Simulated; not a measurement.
## Zr2CO2 (MXene monolayer): G0W0 under other settings

Aim: change settings of a G0W0 run on Zr2CO2 (MXene monolayer) and see what moves.

Main program and level: unnamed code; G0W0 on PBE, plane waves, PAW; PAW set soft_1.

### Step 1. Starting point

The cell holds 5 atoms: 1 C, 2 Zr and 2 O. Cell: a = 3.307 Å, b = 3.307 Å, c = 32.500 Å, α = 90.0°, β = 90.0°, γ = 120.0°. It derives from C1O2Zr2. Vacuum lies along c.

The structure was relaxed with PBE. The runs that relaxed it are not among those shown. The Coulomb interaction is cut off across the vacuum.

### Step 2. The base run: 6×6×1 mesh, 211 empty bands, screening to 45 eV, PAW set soft_1 files

Now the one-shot GW correction: screening in the RPA, then the self-energy of the levels asked for. This step takes PAW set soft_1 files.

Contents of input.yaml:

```yaml
crystal:
  lattice:
    - [3.3074556946, 0.0, 0.0]
    - [-1.6537278473, 2.8643406534, 0.0]
    - [0.0, 0.0, 32.5]
  atoms:
    - { symbol: C, position: [0.0, 0.0, 0.5] }
    - { symbol: Zr, position: [0.3333333333, 0.6666666667, 0.5430209187] }
    - { symbol: Zr, position: [0.6666666667, 0.3333333333, 0.4569790813] }
    - { symbol: O, position: [0.6666666667, 0.3333333333, 0.5712810253] }
    - { symbol: O, position: [0.3333333333, 0.6666666667, 0.4287189747] }
  periodic: [true, true, false]
kpoints:
  mp_grid: { grid: [6, 6, 1] }
hamiltonian:
  xc: pbe
  pseudopotentials: { kind: paw, paw: { folder: soft_1 } }
scf:
  occupations: { method: fixed }
gw:
  n_empty_bands: 211
  ecut_chi: 45.0
  qp_bands: [v2, c2]
  qp_kpoints: band_edges
  screening: { model: contour_deformation }
```

On the command line:

```
$ dft run input.yaml --threads 3 --pin off --max-ram 92160MiB --backend cuda --events-out ev --progress --plain --runs-dir out --devices 1 --max-vram 13GiB
```

Numbers of over 12 decimals in the logs are rounded to 6 here.

The program printed:

```text
GPUs: using 1 of 1 available (devices: 1).
Engine: dft, x86_64-unknown-linux-gnu
Pseudopotentials: kind: paw
Pseudopotential: C, paw, valence charge 4, recommended cutoff 420 eV (normal), soft_1/C.paw
Pseudopotential: Zr, paw, valence charge 12, recommended cutoff 420 eV (normal), soft_1/Zr.paw
Pseudopotential: O, paw, valence charge 6, recommended cutoff 420 eV (normal), soft_1/O.paw
Functional definition: PBE
  parameter kappa = 0.804
  parameter beta = 0.066725
  exchange = pbe_x(kappa = kappa, mu = beta*pi^2/3)
  correlation = pbe_c(beta = beta)
device memory: the entry about to start is reckoned to put 2.7 GiB on a device that reports 35.7 GiB free (of which the cap on the GPU budget leaves the run 13.0 GiB)
GPU FFT provider: cuFFT
GPU libraries: cuBLAS 13.8.2, cuFFT 12.4.0, cuSOLVER 12.3.4
Crystal: 5 atoms, lattice volume = 307.895 Å³
Basis set: ecut = 420 eV, 6121 PW (Γ)
Bands: 25, of which v1, the nominal top of the filled ones, is band 20 counted from 1 (19 counted from 0)
Symmetry: 12 space group operations
Space group: P-3m1 (ITA 164), of the structure as read, at distance tolerance 6.8e-5 Å
k-points: 7 of 36
Non-local potential: C, projectors of the file, l = 0: 2, l = 1: 2, l = 2: 1
Non-local potential: Zr, projectors of the file, l = 0: 3, l = 1: 2, l = 2: 2, l = 3: 1
Non-local potential: O, projectors of the file, l = 0: 2, l = 1: 2, l = 2: 1
PAW form: soft (Blöchl's): semilocal exchange-correlation on the pseudo side does not see the compensation charge
PAW one-centre angular grid: C, 110 points (default); XC on 64 Gauss nodes
PAW one-centre angular grid: Zr, 590 points (default); XC on 64 Gauss nodes
PAW one-centre angular grid: O, 110 points (default); XC on 64 Gauss nodes
Initial density: superposition of atomic densities (neutral atoms: chi_scale 0, normalization atom)
Initial wavefunctions: pseudopotential atomic-orbital guess
GPU buffer pool allocated for 129600 grid points (all kernels)
GPU transforms: local potential and band sums: pruned to the plane-wave sphere, on 24×24×225
Functional: x = pbe(κ = 0.804, μ = 0.219515), c = pbe(β = 0.066725)
SCF iter   1: F=—  HF=-9766.284117 eV  |F-HF|=—  |Δ(HF+E_count)|=         —  Δρ=7.96e-2  dr2=2.53e1  ethr=3.10e-3  ⟨swp⟩=7.3  Hψ=1069  notcnv=0  defer=19
preconditioner: auto → Resta (q_TF=auto, 1.942 Å⁻¹)  ε∞=1.5  [insulator: Δε(μ)=3.108 eV  Ē_g=17.363 eV  n_scr=20 (ndim 8)  ℏωp=12.7 eV  f_vac=0.744  ε∞_Penn≈1.5  vacuum switching on, ρ_ref=2.2e-2 e/Å³]
SCF iter   2: F=—  HF=-9761.486915 eV  |F-HF|=—  |Δ(HF+E_count)|=    4.80e0  Δρ=5.65e-2  dr2=8.34e0  ethr=3.10e-3  ⟨swp⟩=5.3  Hψ=623  notcnv=0  defer=17
SCF iter   3: F=—  HF=-9759.759662 eV  |F-HF|=—  |Δ(HF+E_count)|=    1.73e0  Δρ=1.25e-2  dr2=4.74e-1  ethr=3.10e-3  ⟨swp⟩=4.1  Hψ=523  notcnv=0  defer=18
[...]
E_band       = -882.739504
  E_kinetic    = 1055.644142
  E_local      = -95565.814461  (includes V_loc(G=0)·N_el)
  E_nonlocal   = 272.433577
  E_hartree    = 47122.576770
  E_xc         = -502.246207
  E_vxc        = -609.612769  (∫ρ·V_xc dr)
  E_paw        = -6351.158400  (= ΣΔE_a)
  E_vpaw       = -280.554589  (= ΣTr[D̂ρ^β])
  E_aug_tail   = 0.001501  (compensation charges beyond the density's cutoff)
  E_ewald      = 44208.868693
  E_smearing   = -0.000000  (= −TS)
  E_closure    = 0.000000  (closes the sum)
  Σ components = -9759.694385   (vs F -9759.694385, Δ=0.00e0)
--- Band table (eV; the first three rows and the last of 7) ---
  k-point 0: bands = [... 16 lower, -9.4627, -6.4964, -5.3143, -5.3143, -3.4908, -3.4908, -3.0589, -2.0894, ... 1 higher]
  k-point 1: bands = [... 16 lower, -9.1299, -6.8383, -6.2128, -6.0037, -3.7999, -2.6429, -2.5317, -1.8111, ... 1 higher]
  k-point 2: bands = [... 16 lower, -9.0708, -7.7838, -6.6422, -6.4074, -4.1845, -2.0580, -1.8274, -1.3426, ... 1 higher]
  k-point 6: bands = [... 16 lower, -8.9684, -7.5826, -7.5495, -7.5495, -3.1980, -2.2873, -2.2873, -1.4781, ... 1 higher]
--- G₀W₀: contour deformation, 7 samples at zero and on the imaginary axis and 2 off it, 36 q-points, 211 empty bands' worth ---
  eigenvalues of the whole cell's RPA ε∞ on this k-mesh (on a slab, of 1 + 4πα/V) = 1.1673, 3.7713, 3.7713; static W/v taken at q = 0 is 0.471187
  gw.qp_kpoints: band_edges: 5 of 7 stored k-points solved, in 1 pass; an edge of the gap read off the rows below is read off those points alone
    valence top: of the k-points left out ik 4 came nearest to being solved in a further pass, in band 20 (counted from 1, as in the quasiparticle table): it holds the edge there only if its correction is more favourable than any solved in that band by at least 1.120 eV; those differ by 0.254 eV
    conduction bottom: of the k-points left out ik 4 came nearest to being solved in a further pass, in band 21 (counted from 1, as in the quasiparticle table): it holds the edge there only if its correction is more favourable than any solved in that band by at least 0.687 eV; those differ by 0.194 eV
    ik  band        ε_KS         Σx   Σc(E_QP)       V_xc       Z   E_QP_lin       E_QP  E_QP is
     0    19     -5.3143   -18.6338     2.0322   -16.8027  0.7296    -5.1142    -5.1131  root
     0    20     -5.3143   -18.6338     2.0322   -16.8027  0.7296    -5.1142    -5.1131  root
     0    21     -3.4908   -11.0157    -4.5855   -16.6746  0.7372    -2.3603    -2.4174  root
     0    22     -3.4908   -11.0157    -4.5855   -16.6746  0.7372    -2.3603    -2.4174  root
     1    19     -6.2128   -19.9710     2.9079   -17.0598  0.7198    -6.2161    -6.2161  root
     1    20     -6.0037   -17.8090     1.8073   -16.1501  0.7265    -5.8560    -5.8553  root
     1    21     -3.7999   -11.2096    -4.1221   -16.3168  0.7389    -2.7703    -2.8148  root
     1    22     -2.6429   -11.4782    -4.7644   -17.3509  0.7218    -1.4653    -1.5347  root
[...]
6    19     -7.5495   -20.6304     3.3880   -17.1896  0.6979    -7.6024    -7.6023  root
     6    20     -7.5495   -20.6304     3.3880   -17.1896  0.6979    -7.6024    -7.6023  root
     6    21     -3.1980   -11.3571    -4.6161   -17.0675  0.7316    -2.0397    -2.1037  root
     6    22     -2.2873   -10.3157    -5.1105   -16.4969  0.7207    -1.1512    -1.2165  root
[key lines of the parts left out:]
SCF converged after 10 iterations
Free energy (F): -9759.694385 eV
Fermi energy:    -5.314314 eV
```

The job ended after 21 s (1 × NVIDIA H100 80GB HBM3 (shared by 6 runs) with 3 threads of AMD EPYC 7R13 (Zen 3), shared host; peak memory 1.3 GiB; 32 s of CPU time).

Reading the cycles: dr2 is the Hartree energy of the density residual (eV), the measure of convergence; HF is the Harris–Foulkes estimate of the energy, which meets the free energy F at convergence.

Numbers from this step:

- bands summed: 231
- plane waves in the screening matrix: 197
- q-points in the mesh: 36
- G0W0 gap on the mesh: 1.657 eV
- k of the valence top: 0, 0, 0
- k of the conduction bottom: 0, -0.5, 0
- starting gap on the mesh: 0.9579 eV
- Z at the valence top: 0.7296
- Z at the conduction bottom: 0.7383
- least direct G0W0 gap on the computed points: 2.696 eV

The gap on the mesh goes from 0.96 eV to 1.66 eV, a correction of +0.70 eV. Between the two edge states, bare exchange in place of the xc potential would open the gap by 6.04 eV, and correlation takes back 5.34 eV.

### Step 3. Variant: taller cell

The cell differs from the one that the last finished run ended in (c 32.500 → 44.500 Å).

Contents of input.yaml:

```yaml
crystal:
  lattice:
    - [3.3074556946, 0.0, 0.0]
    - [-1.6537278473, 2.8643406534, 0.0]
    - [0.0, 0.0, 44.5]
  atoms:
    - { symbol: C, position: [0.0, 0.0, 0.5] }
    - { symbol: Zr, position: [0.3333333333, 0.6666666667, 0.5314197721] }
    - { symbol: Zr, position: [0.6666666667, 0.3333333333, 0.4685802279] }
    - { symbol: O, position: [0.6666666667, 0.3333333333, 0.5520591758] }
    - { symbol: O, position: [0.3333333333, 0.6666666667, 0.4479408242] }
  periodic: [true, true, false]
kpoints:
  mp_grid: { grid: [6, 6, 1] }
hamiltonian:
  xc: pbe
  pseudopotentials: { kind: paw, paw: { folder: soft_1 } }
scf:
  occupations: { method: fixed }
gw:
  n_empty_bands: 288
  ecut_chi: 45.0
  qp_bands: [v2, c2]
  qp_kpoints: band_edges
  screening: { model: contour_deformation }
```

The program printed:

```text
GPUs: using 1 of 1 available (devices: 1).
[...]
GPU FFT provider: cuFFT
GPU libraries: cuBLAS 13.8.2, cuFFT 12.4.0, cuSOLVER 12.3.4
Crystal: 5 atoms, lattice volume = 421.579 Å³
Basis set: ecut = 420 eV, 8345 PW (Γ)
Bands: 25, of which v1, the nominal top of the filled ones, is band 20 counted from 1 (19 counted from 0)
[... 1 set-up line as in the run before ...]
[...]
k-points: 7 of 36
[...]
GPU buffer pool allocated for 172800 grid points (all kernels)
[...]
SCF iter   1: F=—  HF=-9766.283437 eV  |F-HF|=—  |Δ(HF+E_count)|=         —  Δρ=6.80e-2  dr2=2.53e1  ethr=3.10e-3  ⟨swp⟩=7.7  Hψ=1068  notcnv=0  defer=18
[...]
SCF iter  10: F=-9759.694327 eV  HF=-9759.694327 eV  |F-HF|=6.47e-9  |Δ(HF+E_count)|=   5.12e-8  Δρ=2.91e-6  dr2=2.41e-8  ethr=2.50e-10  ⟨swp⟩=17.6  Hψ=1141  notcnv=0
SCF 1 converged in 10 iterations: F = -9759.694327 eV  dr2 = 2.41e-8
[...]
NSCF: frozen V_eff on 7 k-points
[...]
G₀W₀ screening: q 1/7
[... further progress lines ...]
SCF converged after 10 iterations
Free energy (F): -9759.694327 eV
[...]
Internal energy: -9759.694327 eV  (E = F + TS)
E sigma→0 (E₀):  -9759.694327 eV
Fermi energy:    -5.314489 eV
[...]
--- Band table (eV; the first three rows and the last of 7) ---
  k-point 0: bands = [... 16 lower, -9.4629, -6.4965, -5.3145, -5.3145, -3.4909, -3.4909, -3.0590, -2.0896, ... 1 higher]
  k-point 1: bands = [... 16 lower, -9.1301, -6.8384, -6.2129, -6.0039, -3.8000, -2.6430, -2.5318, -1.8112, ... 1 higher]
  k-point 2: bands = [... 16 lower, -9.0710, -7.7840, -6.6423, -6.4075, -4.1846, -2.0582, -1.8275, -1.3428, ... 1 higher]
  k-point 6: bands = [... 16 lower, -8.9685, -7.5828, -7.5497, -7.5497, -3.1981, -2.2874, -2.2874, -1.4782, ... 1 higher]
[...]
0    19     -5.3145   -18.6338     2.0295   -16.8027  0.7295    -5.1172    -5.1161  root
     0    20     -5.3145   -18.6338     2.0295   -16.8027  0.7295    -5.1172    -5.1161  root
     0    21     -3.4909   -11.0157    -4.5892   -16.6745  0.7371    -2.3646    -2.4213  root
     0    22     -3.4909   -11.0157    -4.5892   -16.6745  0.7371    -2.3646    -2.4213  root
     1    19     -6.2129   -19.9711     2.9058   -17.0598  0.7197    -6.2184    -6.2184  root
     1    20     -6.0039   -17.8090     1.8041   -16.1500  0.7264    -5.8595    -5.8588  root
     1    21     -3.8000   -11.2096    -4.1249   -16.3168  0.7388    -2.7735    -2.8178  root
     1    22     -2.6430   -11.4781    -4.7676   -17.3508  0.7218    -1.4692    -1.5380  root
[...]
6    19     -7.5497   -20.6305     3.3859   -17.1896  0.6978    -7.6046    -7.6046  root
     6    20     -7.5497   -20.6305     3.3859   -17.1896  0.6978    -7.6046    -7.6046  root
     6    21     -3.1981   -11.3571    -4.6187   -17.0675  0.7315    -2.0429    -2.1065  root
     6    22     -2.2874   -10.3156    -5.1130   -16.4968  0.7206    -1.1542    -1.2191  root
```

Wall time 26 s (1 × NVIDIA H100 80GB HBM3 (shared by 6 runs) with 3 threads); peak memory 1.6 GiB.

The G0W0 gap on the mesh is 1.658 eV.

Against the base:

```csv
setting,base,variant
empty bands,211,288
cell height (Å),32.5,44.5
```

```csv
quantity,variant,base
starting gap on the mesh,0.958,0.958
G0W0 gap on the mesh,1.658,1.657
least direct G0W0 gap on the computed points,2.695,2.696
Z at the valence top,0.729,0.730
Z at the conduction bottom,0.738,0.738
```

### Step 4. What came out

* base: 1.66 eV, 21 s
* taller cell: 1.66 eV, 26 s

In words: Taller cell: the gap moves by +0.001 eV. The variant differs from the base in empty bands and cell height together, so the change can't be laid to one of them. All runs here use a coarse mesh and modest cutoffs; they test settings and are not final values. The mesh in the plane is coarse for a sheet; gap and any exciton binding can still move on denser ones. The many-body steps are scalar-relativistic: spin-orbit coupling is not in them.

[Paths, hosts, dates, memory and timing lines, banners, echoed tables and standing remarks are left out of the program output.]

[Logs are printed without paths, hosts, clocks, repeated set-up lines and the standing remarks that a program may print on its own settings, such as how far it seeks lower states.]

[Runs of the session that timed out or met a known fault of the program may be left out.]

[Cells called generated may have been cut or substituted from an entry of the Crystallography Open Database or the Materials Project.]

[Hosts, paths, dates, database ids (printed as entryN), source tags and the programs' standing remarks are cut or masked in the printed files.]
